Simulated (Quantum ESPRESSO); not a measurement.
# CH3 on Mg(0001), ontop start, 2x2 cell: work function, bands and core levels, part 5 of 9

What would XPS and UPS show for CH3 on Mg(0001), ontop start, 2x2 cell?

Quantum ESPRESSO 7.5; DFT, PBE, plane waves, ultrasoft GBRV pseudopotentials, scalar-relativistic.

So far, work function, upper face (eV): step 3 (the clean face: planar potential) 3.76; step 7 (20 atoms, operation self-consistent run) 4.25.

## (8) Projected DOS and spectra

projwfc.x splits the states by atom and shell, which the spectra need, since each shell has its own cross section.

File projwfc.in:

```
&projwfc
  prefix = 'pes'
  outdir = './tmp'
  filpdos = 'pes'
  ngauss = 0
  degauss = 0.01102
  DeltaE = 0.05
  Emin = -29.9
  Emax = 12.1
/
```

Started as:

```
> OMP_NUM_THREADS=1 mpirun -n 4 projwfc.x -in projwfc.in > projwfc.out
```

Output:

```text
[banner, memory and clock lines left out]
Program PROJWFC v.7.5 starts

          URL

     ./tmp/pes.save/

     IMPORTANT: XC functional enforced from input :
     Exchange-correlation= PBE
                           (   1   4   3   4   0   0   0)
     Any further DFT definition will be discarded
     Please, verify this is what you really want

     negative rho (up, down):  3.026E-04 0.000E+00

     Adding external electric field

     Computed dipole along edir(3) :
        Dipole               -0.1834 Ry au,         -0.4662 Debye
        Dipole field         -0.0004 Ry au,

        Potential amp.        0.0352 Ry
        Total length         45.7072 bohr

     Gaussian broadening (read from input): ngauss,degauss=   0    0.011020

     Calling projwave ....
     one sub-group per band group will be used

     linear algebra parallelized on   4 procs

  Problem Sizes
  natomwfc =           87
  nx       =           44
  nbnd     =          109
  nkstot   =           20
  npwx     =         6465
  nkb      =          318

     Atomic states used for projection
     (read from pseudopotential files):

     state #   1: atom   1 (H  ), wfc  1 (l=0 m= 1)
     state #   2: atom   2 (H  ), wfc  1 (l=0 m= 1)
     state #   3: atom   3 (H  ), wfc  1 (l=0 m= 1)
     state #   4: atom   4 (C  ), wfc  1 (l=0 m= 1)
     state #   5: atom   4 (C  ), wfc  2 (l=1 m= 1)
     state #   6: atom   4 (C  ), wfc  2 (l=1 m= 2)
     state #   7: atom   4 (C  ), wfc  2 (l=1 m= 3)
     state #   8: atom   5 (Mg ), wfc  1 (l=0 m= 1)
     state #   9: atom   5 (Mg ), wfc  2 (l=1 m= 1)
     state #  10: atom   5 (Mg ), wfc  2 (l=1 m= 2)
     state #  11: atom   5 (Mg ), wfc  2 (l=1 m= 3)
     state #  12: atom   5 (Mg ), wfc  3 (l=0 m= 1)
     state #  13: atom   6 (Mg ), wfc  1 (l=0 m= 1)
     state #  14: atom   6 (Mg ), wfc  2 (l=1 m= 1)
     state #  15: atom   6 (Mg ), wfc  2 (l=1 m= 2)
     state #  16: atom   6 (Mg ), wfc  2 (l=1 m= 3)
     state #  17: atom   6 (Mg ), wfc  3 (l=0 m= 1)
     state #  18: atom   7 (Mg ), wfc  1 (l=0 m= 1)
     state #  19: atom   7 (Mg ), wfc  2 (l=1 m= 1)
     state #  20: atom   7 (Mg ), wfc  2 (l=1 m= 2)
     state #  21: atom   7 (Mg ), wfc  2 (l=1 m= 3)
     state #  22: atom   7 (Mg ), wfc  3 (l=0 m= 1)
     state #  23: atom   8 (Mg ), wfc  1 (l=0 m= 1)
[...]
state #  80: atom  19 (Mg ), wfc  2 (l=1 m= 2)
     state #  81: atom  19 (Mg ), wfc  2 (l=1 m= 3)
     state #  82: atom  19 (Mg ), wfc  3 (l=0 m= 1)
     state #  83: atom  20 (Mg ), wfc  1 (l=0 m= 1)
     state #  84: atom  20 (Mg ), wfc  2 (l=1 m= 1)
     state #  85: atom  20 (Mg ), wfc  2 (l=1 m= 2)
     state #  86: atom  20 (Mg ), wfc  2 (l=1 m= 3)
     state #  87: atom  20 (Mg ), wfc  3 (l=0 m= 1)

 k =   0.0000000000  0.0000000000  0.0000000000
==== e(   1) =   -76.17561 eV ====
     psi = 0.399*[#  18]+0.344*[#  13]+0.252*[#  23]+0.002*[#  12]
    |psi|^2 = 1.000
==== e(   2) =   -76.17427 eV ====
     psi = 0.526*[#  18]+0.457*[#  13]+0.015*[#  23]
    |psi|^2 = 1.000
==== e(   3) =   -76.17407 eV ====
     psi = 0.730*[#  23]+0.196*[#  13]+0.072*[#  18]
    |psi|^2 = 1.000
==== e(   4) =   -76.13516 eV ====
     psi = 0.997*[#  73]
    |psi|^2 = 1.000
==== e(   5) =   -76.09897 eV ====
     psi = 0.545*[#  78]+0.285*[#  68]+0.165*[#  83]+0.002*[#  77]
    |psi|^2 = 1.000
==== e(   6) =   -76.09770 eV ====
     psi = 0.534*[#  68]+0.419*[#  78]+0.046*[#  83]
    |psi|^2 = 1.000
==== e(   7) =   -76.09720 eV ====
     psi = 0.787*[#  83]+0.178*[#  68]+0.034*[#  78]
    |psi|^2 = 1.000
==== e(   8) =   -75.90411 eV ====
     psi = 0.997*[#  33]
    |psi|^2 = 1.000
==== e(   9) =   -75.84896 eV ====
     psi = 0.376*[#  63]+0.341*[#  53]+0.278*[#  58]+0.002*[#  52]
    |psi|^2 = 1.000
==== e(  10) =   -75.84757 eV ====
     psi = 0.544*[#  63]+0.439*[#  53]+0.015*[#  58]
    |psi|^2 = 1.000
==== e(  11) =   -75.84744 eV ====
     psi = 0.704*[#  58]+0.218*[#  53]+0.077*[#  63]
    |psi|^2 = 1.000
==== e(  12) =   -75.80325 eV ====
     psi = 0.519*[#  38]+0.266*[#  28]+0.207*[#  43]+0.002*[#  48]+0.002*[#  37]

    |psi|^2 = 1.000
==== e(  13) =   -75.80189 eV ====
     psi = 0.462*[#  38]+0.420*[#  28]+0.116*[#  43]+0.001*[#  42]
    |psi|^2 = 1.000
==== e(  14) =   -75.80154 eV ====
     psi = 0.673*[#  43]+0.311*[#  28]+0.014*[#  38]
    |psi|^2 = 1.000
==== e(  15) =   -75.79453 eV ====
     psi = 0.995*[#  48]
    |psi|^2 = 1.000
==== e(  16) =   -75.39320 eV ====
     psi = 0.995*[#   8]+0.002*[#   5]
    |psi|^2 = 1.000
[...]
psi = 0.373*[#  19]+0.347*[#  14]+0.279*[#  24]
[...]
psi = 0.534*[#  19]+0.456*[#  14]+0.009*[#  24]
[...]
psi = 0.712*[#  24]+0.196*[#  14]+0.091*[#  19]
[...]
psi = 0.469*[#  21]+0.363*[#  15]+0.118*[#  20]+0.037*[#  25]+0.008*[#  16]
          +0.004*[#  26]
[...]
psi = 0.476*[#  26]+0.286*[#  15]+0.136*[#  25]+0.062*[#  20]+0.028*[#  21]
          +0.011*[#  16]
[...]
psi = 0.330*[#  15]+0.260*[#  26]+0.243*[#  21]+0.086*[#  25]+0.081*[#  20]

[...]
psi = 0.334*[#  16]+0.253*[#  20]+0.246*[#  25]+0.085*[#  21]+0.082*[#  26]

[...]
psi = 0.998*[#  74]
[...]
psi = 0.396*[#  20]+0.381*[#  16]+0.175*[#  21]+0.037*[#  25]+0.008*[#  15]
          +0.002*[#  26]
[...]
psi = 0.458*[#  25]+0.265*[#  16]+0.176*[#  26]+0.089*[#  20]+0.011*[#  15]

[...]
psi = 0.544*[#  75]+0.377*[#  76]+0.036*[#  81]+0.029*[#  70]+0.008*[#  80]
          +0.003*[#  85]
[...]
psi = 0.545*[#  76]+0.378*[#  75]+0.037*[#  86]+0.020*[#  70]+0.010*[#  85]
          +0.006*[#  80]+0.002*[#  81]+0.001*[#  71]
[...]
psi = 0.477*[#  79]+0.309*[#  69]+0.209*[#  84]+0.001*[#  74]
[...]
psi = 0.483*[#  79]+0.471*[#  69]+0.045*[#  84]
[...]
psi = 0.743*[#  84]+0.217*[#  69]+0.038*[#  79]
[...]
psi = 0.333*[#  71]+0.259*[#  80]+0.238*[#  85]+0.089*[#  81]+0.078*[#  86]
          +0.001*[#  69]
[...]
psi = 0.380*[#  81]+0.205*[#  70]+0.196*[#  85]+0.088*[#  71]+0.057*[#  80]
          +0.035*[#  76]+0.034*[#  75]+0.005*[#  86]
[...]
psi = 0.349*[#  86]+0.225*[#  70]+0.212*[#  80]+0.105*[#  71]+0.039*[#  85]
          +0.033*[#  75]+0.032*[#  76]+0.004*[#  81]
[...]
psi = 0.335*[#  70]+0.267*[#  81]+0.233*[#  86]+0.093*[#  85]+0.068*[#  80]
          +0.003*[#  71]
[...]
+0.002*[#  32]+0.001*[#  17]+0.001*[#  57]+0.001*[#  72]
[...]
+0.049*[#  42]+0.044*[#  62]+0.044*[#  67]+0.001*[#   1]
[...]
+0.017*[#  12]+0.014*[#  77]+0.013*[#  72]+0.002*[#   5]
[...]
k =   0.0000000000  0.3849003590  0.0000000000
[...]
psi = 0.998*[#  73]
[...]
psi = 0.814*[#  68]+0.185*[#  78]
[...]
psi = 0.998*[#  33]
[...]
psi = 0.650*[#  38]+0.211*[#  43]+0.133*[#  28]+0.002*[#  48]
[...]
psi = 0.995*[#   8]+0.002*[#   5]
[...]
psi = 0.999*[#  74]
[...]
psi = 0.946*[#  75]+0.046*[#  70]+0.004*[#  81]+0.003*[#  86]
[...]
psi = 0.503*[#  85]+0.453*[#  80]+0.037*[#  70]+0.004*[#  75]
[...]
psi = 0.986*[#  35]+0.007*[#  30]+0.002*[#  59]+0.002*[#  64]
[...]
psi = 0.909*[#  11]+0.090*[#  10]
[...]
psi = 0.909*[#  10]+0.090*[#  11]
[...]
psi = 0.998*[#   9]+0.001*[#   5]
[...]
k =   0.0000000000 -0.5773505385  0.0000000000
[...]
psi = 0.665*[#  23]+0.333*[#  18]
[...]
psi = 0.998*[#  73]
[...]
psi = 0.998*[#  68]
[...]
psi = 0.998*[#  33]
[...]
psi = 0.998*[#  53]
[...]
psi = 0.776*[#  38]+0.218*[#  43]+0.002*[#  48]+0.002*[#  28]
[...]
psi = 0.999*[#  74]
[...]
k =   0.1666666667 -0.0962250898  0.0000000000
[...]
psi = 0.995*[#  48]
[...]
psi = 0.999*[#  74]
[...]
==== e( 
[... cut ...]
[...]
k =  -0.5000000000  0.2886752693  0.0000000000
[...]
psi = 0.595*[#  13]+0.367*[#  23]+0.036*[#  18]
[...]
psi = 0.962*[#  18]+0.024*[#  13]+0.012*[#  23]
[...]
psi = 0.998*[#  73]
[...]
psi = 0.998*[#  83]
[...]
psi = 0.998*[#  33]
[...]
psi = 0.998*[#  58]
[...]
psi = 0.707*[#  38]+0.288*[#  28]+0.002*[#  48]
[...]
psi = 0.707*[#  28]+0.286*[#  38]+0.004*[#  43]
[...]
psi = 0.995*[#  48]+0.001*[#  43]+0.001*[#  28]
[...]
psi = 0.996*[#   8]+0.002*[#   5]
[...]
psi = 0.575*[#  14]+0.410*[#  24]+0.013*[#  19]
[...]
psi = 0.986*[#  19]+0.008*[#  14]+0.005*[#  24]
[...]
psi = 0.584*[#  24]+0.415*[#  14]
[...]
psi = 0.503*[#  15]+0.424*[#  26]+0.058*[#  25]+0.013*[#  16]
[...]
psi = 0.999*[#  74]
[...]
psi = 0.740*[#  20]+0.248*[#  21]+0.005*[#  16]+0.005*[#  25]
[...]
psi = 0.484*[#  16]+0.326*[#  25]+0.183*[#  26]+0.007*[#  15]
[...]
psi = 0.715*[#  76]+0.240*[#  75]+0.033*[#  86]+0.011*[#  85]
[...]
psi = 0.748*[#  75]+0.251*[#  76]
[...]
psi = 0.638*[#  79]+0.359*[#  69]
[...]
psi = 0.998*[#  84]
[...]
psi = 0.639*[#  69]+0.359*[#  79]
[...]
psi = 0.397*[#  71]+0.346*[#  81]+0.165*[#  80]+0.090*[#  70]
[...]
psi = 0.422*[#  70]+0.317*[#  80]+0.203*[#  71]+0.057*[#  81]
[...]
psi = 0.718*[#  86]+0.238*[#  85]+0.033*[#  76]+0.011*[#  75]
[...]
psi = 0.404*[#  81]+0.336*[#  71]+0.176*[#  70]+0.083*[#  80]
[...]
psi = 0.748*[#  35]+0.247*[#  36]+0.003*[#  59]
[...]
+0.002*[#  30]+0.002*[#  61]+0.001*[#  35]+0.001*[#  55]
[...]
+0.002*[#  29]+0.002*[#  39]+0.001*[#  35]+0.001*[#  46]
[...]
+0.002*[#  54]+0.002*[#  60]+0.001*[#  39]+0.001*[#  64]
[...]
+0.002*[#  34]+0.001*[#  56]
[...]
+0.002*[#  41]+0.001*[#  66]
[...]
+0.002*[#  65]+0.001*[#  41]
[...]
+0.002*[#  39]+0.001*[#  54]
[...]
+0.001*[#  60]
[...]
+0.002*[#  41]
[...]
+0.003*[#  30]+0.002*[#  50]
[...]
+0.003*[#  60]+0.001*[#  46]
[...]
psi = 0.724*[#  10]+0.276*[#  11]
[...]
psi = 0.724*[#  11]+0.276*[#  10]
[...]
psi = 0.998*[#   9]+0.001*[#   5]
[...]
+0.009*[#   5]
[...]
+0.005*[#  82]
[...]
+0.003*[#  37]+0.002*[#  77]+0.002*[#  87]
[...]
+0.019*[#  47]+0.019*[#  37]+0.017*[#   5]+0.002*[#   3]
[...]
+0.011*[#   7]
[...]
+0.003*[#   7]
[...]
+0.001*[#  42]+0.001*[#  67]
[...]
+0.049*[#  72]+0.044*[#  27]+0.044*[#  17]+0.001*[#   3]
[...]
+0.010*[#   4]+0.002*[#  37]+0.002*[#  87]+0.002*[#  12]
[...]
+0.038*[#  67]+0.024*[#  42]+0.020*[#  32]+0.002*[#   3]
[...]
+0.016*[#  87]+0.014*[#  32]+0.014*[#  42]+0.012*[#  82]+0.012*[#  72]
          +0.005*[#  37]+0.004*[#  47]+0.001*[#   1]+0.001*[#   2]+0.001*[#   8]

[...]
+0.002*[#  72]+0.002*[#  82]+0.001*[#  37]
[...]
+0.011*[#  77]+0.010*[#   3]+0.010*[#  47]+0.009*[#   4]+0.005*[#   5]
          +0.003*[#  32]+0.003*[#  82]+0.002*[#   7]+0.001*[#   1]+0.001*[#   2]
          +0.001*[#  42]
[...]
+0.013*[#  32]+0.012*[#  57]+0.012*[#  67]
[...]
+0.007*[#   3]+0.006*[#   1]+0.005*[#  32]+0.005*[#  42]+0.003*[#  37]
          +0.003*[#  77]+0.002*[#  62]+0.001*[#  52]+0.001*[#  47]
    |psi|^2 = 0.153
==== e(  87) =     1.66467 eV ====
     psi = 0.006*[#  57]+0.006*[#  67]+0.004*[#  42]+0.004*[#  32]+0.003*[#  17]
          +0.003*[#  27]+0.002*[#  72]+0.002*[#  82]
    |psi|^2 = 0.034
==== e(  88) =     1.67083 eV ====
     psi = 0.008*[#  37]+0.005*[#  47]+0.004*[#  52]+0.004*[#  12]+0.003*[#  62]
          +0.003*[#  87]+0.003*[#  77]+0.001*[#  22]
    |psi|^2 = 0.035
==== e(  89) =     2.07383 eV ====
     psi = 0.113*[#  42]+0.108*[#  32]+0.098*[#  57]+0.098*[#  67]+0.055*[#  17]
          +0.055*[#  27]+0.049*[#  72]+0.049*[#  82]
    |psi|^2 = 0.629
==== e(  90) =     2.14085 eV ====
     psi = 0.121*[#  52]+0.094*[#  47]+0.080*[#  62]+0.076*[#  37]+0.052*[#  77]
          +0.051*[#  87]+0.047*[#  12]+0.019*[#  22]+0.010*[#   5]+0.003*[#  32]
          +0.001*[#   4]
    |psi|^2 = 0.560
==== e(  91) =     2.32989 eV ====
     psi = 0.002*[#  72]+0.002*[#  32]+0.002*[#   2]+0.002*[#  82]+0.002*[#   1]
          +0.002*[#   6]+0.002*[#  42]+0.002*[#  67]+0.001*[#  17]+0.001*[#  27]
          +0.001*[#  77]+0.001*[#  87]
    |psi|^2 = 0.024
==== e(  92) =     2.33958 eV ====
     psi = 0.003*[#  77]+0.003*[#  87]+0.003*[#  37]+0.002*[#  57]+0.002*[#  12]
          +0.002*[#   1]+0.001*[#  22]+0.001*[#  42]
    |psi|^2 = 0.022
==== e(  93) =     2.43198 eV ====
     psi = 0.014*[#   3]+0.007*[#  37]+0.004*[#   7]+0.004*[#  52]+0.003*[#   4]
          +0.002*[#  32]+0.002*[#   5]+0.001*[#  62]
    |psi|^2 = 0.042
==== e(  94) =     2.48756 eV ====
     psi = 0.021*[#  62]+0.019*[#  12]+0.012*[#  77]+0.012*[#  87]+0.011*[#  22]
          +0.007*[#  52]+0.006*[#   2]+0.004*[#  37]+0.003*[#   3]+0.003*[#  67]
          +0.003*[#   5]+0.
```

Run time: 6.2 s. Hardware: 4 MPI ranks of Arm Neoverse V1, shared host.

Numbers from this step:

```yaml
share_of_occupied_states_in_no_projected_shell: 0.2189 of the occupied states in the window
dos_at_the_fermi_level: 8.347 states/eV/cell
```

The DOS has structure finer than the step of the table below, so its rows give means over 0.5 eV, whole bins alone (the curve runs from -14.0 to 4.37 eV). Peaks (eV: height): total -5.33: 14.7, 1.67: 12.4, 2.27: 12.7, 4.17: 16.9; Mg 3s -4.13: 6.78, -2.93: 6.19, -2.53: 4.92, -1.83: 6.38; Mg 3p* 1.67: 10.9, 2.27: 10.4, 2.97: 9.37, 4.17: 15.3; C 2p -5.33: 7.16, -1.33: 1.05; H 1s -12.03: 2.75, -5.33: 4.69.

* holds the states left over by the projection beside any projected weight of its own. The DOS by E, zero at the Fermi level; means over each step; values in states/eV/cell:

| E (eV) | total | Mg 3s | Mg 3p* | C 2p | H 1s | C 2s |
| --- | --- | --- | --- | --- | --- | --- |
| -13.0 | 0 | 0 | 0 | 0 | 0 | 0 |
| -12.5 | 0.306 | 0.00555 | 7.8e-5 | 0.00267 | 0.126 | 0.167 |
| -12.0 | 3.68 | 0.0667 | 0.0134 | 0.0321 | 1.51 | 2.00 |
| -11.5 | 0.0183 | 3.3e-4 | 2.9e-4 | 1.6e-4 | 0.00756 | 0.00998 |
| -11.0 | 0 | 0 | 0 | 0 | 0 | 0 |
| -10.5 | 0 | 0 | 0 | 0 | 0 | 0 |
| -10.0 | 0 | 0 | 0 | 0 | 0 | 0 |
| -9.5 | 0 | 0 | 0 | 0 | 0 | 0 |
| -9.0 | 0 | 0 | 0 | 0 | 0 | 0 |
| -8.5 | 0 | 0 | 0 | 0 | 0 | 0 |
| -8.0 | 0 | 0 | 0 | 0 | 0 | 0 |
| -7.5 | 0 | 0 | 0 | 0 | 0 | 0 |
| -7.0 | 0.0476 | 0.0473 | 1.6e-4 | 7.3e-5 | 4.4e-5 | 2.2e-5 |
| -6.5 | 1.16 | 1.15 | 0.00630 | 0.00294 | 0.00158 | 4.7e-4 |
| -6.0 | 1.90 | 1.83 | 0.0181 | 0.0331 | 0.0188 | 8.5e-4 |
| -5.5 | 8.41 | 3.06 | 0.124 | 3.16 | 2.06 | 0.00139 |
| -5.0 | 5.75 | 3.24 | 0.109 | 1.45 | 0.949 | 9.9e-4 |
| -4.5 | 3.01 | 2.79 | 0.112 | 0.0758 | 0.0356 | 8.9e-4 |
| -4.0 | 5.39 | 4.96 | 0.286 | 0.102 | 0.0340 | 7.2e-4 |
| -3.5 | 3.99 | 3.54 | 0.319 | 0.110 | 0.0224 | 7.6e-5 |
| -3.0 | 5.91 | 5.00 | 0.674 | 0.215 | 0.0205 | 7.5e-4 |
| -2.5 | 5.57 | 4.25 | 0.833 | 0.468 | 0.0139 | 0.00602 |
| -2.0 | 7.24 | 4.99 | 1.57 | 0.633 | 0.0225 | 0.0226 |
| -1.5 | 6.40 | 3.69 | 1.94 | 0.701 | 0.0180 | 0.0509 |
| -1.0 | 7.98 | 3.73 | 3.80 | 0.403 | 0.0187 | 0.0366 |
| -0.5 | 7.40 | 2.28 | 4.72 | 0.300 | 0.0421 | 0.0603 |
| 0.0 | 8.69 | 2.47 | 5.98 | 0.147 | 0.0405 | 0.0528 |
| 0.5 | 5.47 | 1.54 | 3.82 | 0.0693 | 0.0224 | 0.0275 |
| 1.0 | 9.55 | 3.07 | 6.29 | 0.103 | 0.0411 | 0.0466 |
| 1.5 | 8.79 | 1.37 | 7.25 | 0.0649 | 0.0686 | 0.0350 |
| 2.0 | 8.67 | 1.51 | 7.00 | 0.0378 | 0.0832 | 0.0406 |
| 2.5 | 10.3 | 1.63 | 8.52 | 0.0405 | 0.0787 | 0.0362 |
| 3.0 | 9.35 | 0.745 | 8.36 | 0.0550 | 0.126 | 0.0633 |
| 3.5 | 10.6 | 0.840 | 9.46 | 0.0576 | 0.186 | 0.0534 |
| 4.0 | 14.9 | 1.10 | 13.5 | 0.0871 | 0.208 | 0.0414 |

This run's widths, added to any smearing of the DOS itself: Gaussian 0.1 eV, Lorentzian 0.05 eV plus 0.05 an eV of depth. Table of intensity by binding energy, zero at the Fermi level; values in % of the maximum within 13 eV:

| binding energy (eV) | 21.2 eV | 100 eV | 1486.7 eV | 8047.8 eV | 9251.7 eV |
| --- | --- | --- | --- | --- | --- |
| -1.0 | 0.198 | 0.331 | 1.13 | 1.07 | 1.07 |
| -0.5 | 0.297 | 0.513 | 1.91 | 1.80 | 1.80 |
| 0.0 | 2.42 | 5.69 | 29.6 | 26.8 | 26.7 |
| 0.5 | 7.91 | 15.7 | 49.9 | 43.4 | 43.2 |
| 1.0 | 7.74 | 14.3 | 76.2 | 74.0 | 73.9 |
| 1.5 | 13.8 | 22.2 | 70.5 | 69.0 | 69.0 |
| 2.0 | 13.0 | 20.4 | 88.5 | 88.4 | 88.4 |
| 2.5 | 9.88 | 14.9 | 79.2 | 81.6 | 81.7 |
| 3.0 | 5.87 | 9.61 | 88.4 | 91.0 | 91.1 |
| 3.5 | 4.37 | 6.96 | 64.3 | 65.7 | 65.7 |
| 4.0 | 5.38 | 8.04 | 81.7 | 84.8 | 84.9 |
| 4.5 | 8.04 | 9.73 | 54.0 | 55.9 | 55.9 |
| 5.0 | 39.7 | 40.6 | 56.3 | 57.2 | 57.3 |
| 5.5 | 68.8 | 69.5 | 54.3 | 51.7 | 51.7 |
| 6.0 | 9.27 | 10.1 | 31.7 | 32.7 | 32.7 |
| 6.5 | 2.97 | 3.58 | 19.4 | 20.5 | 20.5 |
| 7.0 | 1.39 | 1.81 | 5.55 | 5.57 | 5.57 |
| 7.5 | 0.816 | 1.26 | 2.63 | 2.41 | 2.40 |
| 8.0 | 0.541 | 1.07 | 1.91 | 1.57 | 1.55 |
| 8.5 | 0.386 | 1.05 | 1.68 | 1.21 | 1.20 |
| 9.0 | 0.290 | 1.18 | 1.72 | 1.06 | 1.04 |
| 9.5 | 0.226 | 1.47 | 2.00 | 1.06 | 1.03 |
| 10.0 | 0.181 | 2.08 | 2.66 | 1.22 | 1.17 |
| 10.5 | 0.149 | 3.40 | 4.18 | 1.69 | 1.61 |
| 11.0 | 0.124 | 6.90 | 8.26 | 3.06 | 2.89 |
| 11.5 | - | 20.4 | 24.2 | 8.53 | 8.01 |
| 12.0 | - | 66.9 | 78.8 | 27.4 | 25.7 |
| 12.5 | - | 30.9 | 36.5 | 12.7 | 11.9 |
| 13.0 | - | 9.04 | 10.7 | 3.82 | 3.59 |
| 13.5 | - | 4.01 | 4.80 | 1.76 | 1.66 |
| 14.0 | - | 2.25 | 2.72 | 1.04 | 0.981 |

Maxima picked by a test of local sharpness, so broad peaks and shoulders can be missing; peaks within 0.45 eV of a curve's cut are left out. Valence peaks, by row:

| photon energy (eV) | binding energy (eV) | height (% of the maximum within 13 eV) | main shell | its share (%) |
| --- | --- | --- | --- | --- |
| 21.2 | 5.303 | 100 | C 2p | 60.86 |
| 21.2 | 1.903 | 13.61 | C 2p | 87.88 |
| 21.2 | 1.303 | 17.6 | C 2p | 91.77 |
| 21.2 | 0.6034 | 9.396 | C 2p | 80.88 |
| 100 | 12.05 | 69.91 | C 2s | 89.73 |
| 100 | 5.303 | 100 | C 2p | 78.63 |
| 100 | 1.903 | 21.66 | C 2p | 71.37 |
| 100 | 1.303 | 28.42 | C 2p | 73.45 |
| 100 | 0.6034 | 18.26 | C 2p | 53.76 |
| 1487 | 12.05 | 82.3 | C 2s | 97.69 |
| 1487 | 5.453 | 54.73 | Mg 3s | 89.78 |
| 1487 | 4.903 | 59.85 | Mg 3s | 96.68 |
| 1487 | 4.103 | 85.06 | Mg 3s | 99.04 |
| 1487 | 2.903 | 91.53 | Mg 3s | 98.54 |
| 1487 | 2.503 | 79.83 | Mg 3s | 97.37 |
| 1487 | 1.853 | 100 | Mg 3s | 95.13 |
| 1487 | 1.003 | 76.96 | Mg 3s | 92.1 |
| 1487 | 0.1534 | 50.84 | Mg 3s | 85.92 |
| 8048 | 12.05 | 28.57 | C 2s | 96.04 |
| 8048 | 5.553 | 52.09 | Mg 3s | 99.16 |
| 8048 | 4.903 | 62.04 | Mg 3s | 99.6 |
| 8048 | 4.053 | 88.14 | Mg 3s | 99.84 |
| 8048 | 2.903 | 94.27 | Mg 3s | 99.77 |
| 8048 | 2.503 | 82.35 | Mg 3s | 99.53 |
| 8048 | 1.853 | 100 | Mg 3s | 98.9 |
| 8048 | 1.003 | 74.86 | Mg 3s | 98.2 |
| 8048 | 0.1534 | 47.05 | Mg 3s | 96.55 |
| 9252 | 12.05 | 26.81 | C 2s | 95.87 |
| 9252 | 5.553 | 52.06 | Mg 3s | 99.27 |
| 9252 | 4.903 | 62.13 | Mg 3s | 99.64 |
| 9252 | 4.053 | 88.23 | Mg 3s | 99.85 |
| 9252 | 2.903 | 94.35 | Mg 3s | 99.79 |
| 9252 | 2.503 | 82.43 | Mg 3s | 99.58 |
| 9252 | 1.853 | 100 | Mg 3s | 98.99 |
| 9252 | 1.003 | 74.79 | Mg 3s | 98.37 |
| 9252 | 0.1534 | 46.91 | Mg 3s | 96.87 |

[end of part 5 of 9]

[Logs are printed without paths, hosts, clocks, repeated set-up lines and the standing remarks that a program may print on its own settings, such as how far it seeks lower states.]

[Hosts, paths, dates, database ids (printed as entryN), source tags and the programs' standing remarks are cut or masked in the printed files.]

[Maps of the electrostatic potential energy from the unnamed code leave out the sawtooth potential of an applied field or a dipole correction, so their vacuum need not be flat; work functions include it.]
